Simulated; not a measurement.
# Sc on Ru(0001): change of the work function, part 4 of 4

How does one ordered layer of Sc (fcc site) change the work function of Ru(0001), and what dipole does each adsorbate carry?

Plane-wave DFT, RPBE, built-in PAW.

So far, work function, upper face (eV): step 2 (the clean slab) 4.86; step 3 (adsorbate added) 2.08; step 5 (the slab at 0.25 ML, atoms frozen) 2.08; step 6 (the substrate of the 0.25 ML cell alone) 4.93; step 7 (the adsorbate layer of the 0.25 ML cell alone) 3.33.

## 9. The same run with other settings

This step: plane-wave DFT, RPBE, built-in PAW.

System of this step: Sc/Ru(0001). The cell holds 17 atoms: 16 Ru and 1 Sc. Cell: a = 5.400 Å, b = 5.400 Å, c = 27.341 Å, α = 90.0°, β = 90.0°, γ = 60.0°. Vacuum lies along c.

An input spoilt on purpose, to show how the run answers: it repeats the earlier run at 0.25 ML with accuracy to [1, 2], and scf.max_iter set to 50; its output block differs too.

input.yaml reads:

```yaml
crystal:
  lattice:
    - [5.4, 0.0, 0.0]
    - [2.7, 4.6765371804, 0.0]
    - [0.0, 0.0, 27.3405815913]
  atoms:
    - { symbol: Ru, position: [0.3333333333, 0.3333333333, 0.3291810004] }
    - { symbol: Ru, position: [0.0, 0.0, 0.4073944062] }
    - { symbol: Ru, position: [0.3333333333, 0.3333333333, 0.4870154672] }
    - { symbol: Ru, position: [0.0, 0.0, 0.5636883536] }
    - { symbol: Ru, position: [0.3333333333, 0.8333333333, 0.3291810004] }
    - { symbol: Ru, position: [0.0, 0.5, 0.4073944062] }
    - { symbol: Ru, position: [0.3333333333, 0.8333333333, 0.4870154672] }
    - { symbol: Ru, position: [0.0, 0.5, 0.5636883536] }
    - { symbol: Ru, position: [0.8333333333, 0.3333333333, 0.3291810004] }
    - { symbol: Ru, position: [0.5, 0.0, 0.4073944062] }
    - { symbol: Ru, position: [0.8333333333, 0.3333333333, 0.4870154672] }
    - { symbol: Ru, position: [0.5, 0.0, 0.5636883536] }
    - { symbol: Ru, position: [0.8333333333, 0.8333333333, 0.3291810004] }
    - { symbol: Ru, position: [0.5, 0.5, 0.4073944062] }
    - { symbol: Ru, position: [0.8333333333, 0.8333333333, 0.4870154672] }
    - { symbol: Ru, position: [0.5, 0.5, 0.5636883536] }
    - { symbol: Sc, position: [0.1666666667, 0.1666666667, 0.6708189996] }
kpoints:
  mp_grid: { grid: [7, 7, 1] }
hamiltonian:
  xc: rpbe
scf:
  occupations: { method: fermi_dirac, width: 0.1 }
  convergence: { dr2_threshold: 1.0e-08 }
  max_iter: 50
efield:
  axis: 3
  dipole_correction: true
  ramp_position: 0.97
  ramp_width: 0.06
relax:
  f_tol: 0.02
  max_steps: 60
  constraints: [{ sites: [0, 1, 4, 5, 8, 9, 12, 13] }]
output:
  bader: true
  dos: { projected: true, e_range: [-8, 4] }
  write_potential: true
  write_density: true
  volumetric_format: npy
accuracy: [1, 2]
```

Run with:

```sh
dft run input.yaml --threads 4 --pin off --max-ram 6144MiB --backend cpu --events-out ev --progress --plain --runs-dir out
```

Numbers of over 12 decimals in the logs are rounded to 6 here.

Log:

```text
Error: YAML parse error: error: line 47 column 11: expected string scalar
  --> <input>:47:11
   |
45 |   write_density: true
46 |   volumetric_format: npy
47 | accuracy: [1, 2]
   |           ^ expected string scalar
```

Run time: 0.03 s. Hardware: 4 threads of Arm Neoverse N1, shared host; peak memory 0.027 GiB.

The program refused the input before any cycle.

The program's message: “Error: YAML parse error: error: line 47 column 11: expected string scalar”

The fault put into the input: a value of the wrong type.

## 10. Varying the input

System of this step: Ru(0001). The cell holds 4 atoms: 4 Ru. Its edges and angles: a = 2.700 Å, b = 2.700 Å, c = 24.415 Å, α = 90.0°, β = 90.0°, γ = 60.0°. Vacuum lies along c.

An input spoilt on purpose, to show how the run answers: it repeats the earlier run at 0 ML with efield.ramp_width from 0.06 to 0.9, and scf.max_iter set to 100.

input.yaml reads:

```yaml
crystal:
  lattice:
    - [2.7, 0.0, 0.0]
    - [1.35, 2.3382685902, 0.0]
    - [0.0, 0.0, 24.4152]
  atoms:
    - { symbol: Ru, position: [0.6666666667, 0.6666666667, 0.3686228251] }
    - { symbol: Ru, position: [0.0, 0.0, 0.4562076084] }
    - { symbol: Ru, position: [0.6666666667, 0.6666666667, 0.5437923916] }
    - { symbol: Ru, position: [0.0, 0.0, 0.6313771749] }
kpoints:
  mp_grid: { grid: [13, 13, 1] }
hamiltonian:
  xc: rpbe
scf:
  occupations: { method: fermi_dirac, width: 0.1 }
  convergence: { dr2_threshold: 1.0e-08 }
  max_iter: 100
efield:
  axis: 3
  dipole_correction: true
  ramp_position: 0.97
  ramp_width: 0.9
relax:
  f_tol: 0.02
  max_steps: 60
  constraints: [{ sites: [0, 1] }]
output:
  write_potential: true
  write_density: true
  volumetric_format: npy
```

Log:

```text
The last accepted step is kept in <dir> (removed where the run ends without a failure and the disk answers)
Engine: dft, aarch64-unknown-linux-gnu
Pseudopotentials: kind: paw
Pseudopotential: Ru, paw, valence charge 16, recommended cutoff 420 eV (normal), Ru.paw
Functional definition: RPBE
  parameter kappa = 0.804
  parameter beta = 0.066725
  exchange = rpbe_x(kappa = kappa, mu = beta*pi^2/3)
  correlation = pbe_c(beta = beta)
Crystal: 4 atoms, lattice volume = 154.141 Å³
Basis set: ecut = 420 eV, 3063 PW (Γ), exchange–correlation on 40×40×360 points (8 copies of the dense FFT grid, shifted against one another)
Bands: 39, of which v1, the nominal top of the filled ones, is band 32 counted from 1 (31 counted from 0)
Symmetry: 6 space group operations
k-points: 21 of 169 (time reversal used)
Non-local potential: Ru, projectors of the file, l = 0: 3, l = 1: 2, l = 2: 2, l = 3: 1
PAW form: soft (Blöchl's): semilocal exchange-correlation on the pseudo side does not see the compensation charge
PAW frozen core: Ru, regenerated for the run's functional, and the local potential with it (the file was generated under x = pbe(κ = 0.804, μ = 0.219515), c = pbe(β = 0.066725))
PAW one-centre angular grid: Ru, 590 points (default); XC on 64 Gauss nodes
Initial density: superposition of atomic densities (neutral atoms: chi_scale 0, normalization atom), corrected by the library's trained network
Initial wavefunctions: pseudopotential atomic-orbital guess
Functional: x = rpbe, c = pbe(β = 0.066725)
Error: efield: ion 0 (Ru) at fractional coordinate 0.3686 along the field axis lies inside the sawtooth ramp with 2 of the planes that the density is read on at each end, [0.9589, 0.8811] — the ramp must sit in vacuum (an ion there feels the fictitious reversed slope); set or move the ramp (efield.ramp_position / ramp_width) or move the geometry
```

Wall time 0.3 s (4 threads); peak memory 0.3 GiB.

The input was rejected at the start.

The program's message: “Error: efield: ion 0 (Ru) at fractional coordinate 0.3686 along the field axis lies inside the sawtooth ramp with 2 of the planes that the density is read on at each end, [0.9589, 0.8811] — the ramp m …”

The fault put into the input: a ramp so wide that it reaches the atoms.

## 11. What came out

| Property | Result |
| --- | --- |
| work function of the clean face | 4.86 eV |
| work function at 0.25 ML | 2.08 eV |
| dipole per adsorbate at 0.25 ML, positive end outwards | 1.88 D |
| step of the potential from the moved charge at 0.25 ML, upper less lower side, atoms held | -2.83 eV |

In words: Sc lowers the work function of Ru(0001) at the lowest coverage, by 2.79 eV: the adsorbate layer has its positive end outwards. One coverage alone was completed, so no trend follows. The slab has 4 layers, at the tabulated experimental lattice constant, one starting site was run, and quantum-size effects of a slab this thin can reach one or two tenths of an eV. The main runs have no spin polarisation; a magnetic state could lie lower and would change these results.

[Logs are printed without paths, hosts, clocks, repeated set-up lines and the standing remarks that a program may print on its own settings, such as how far it seeks lower states.]

[Hosts, paths, dates, database ids (printed as entryN), source tags and the programs' standing remarks are cut or masked in the printed files.]

[Maps of the electrostatic potential energy from the program leave out the sawtooth potential of an applied field or a dipole correction, so their vacuum need not be flat; planar profiles and work functions include it.]
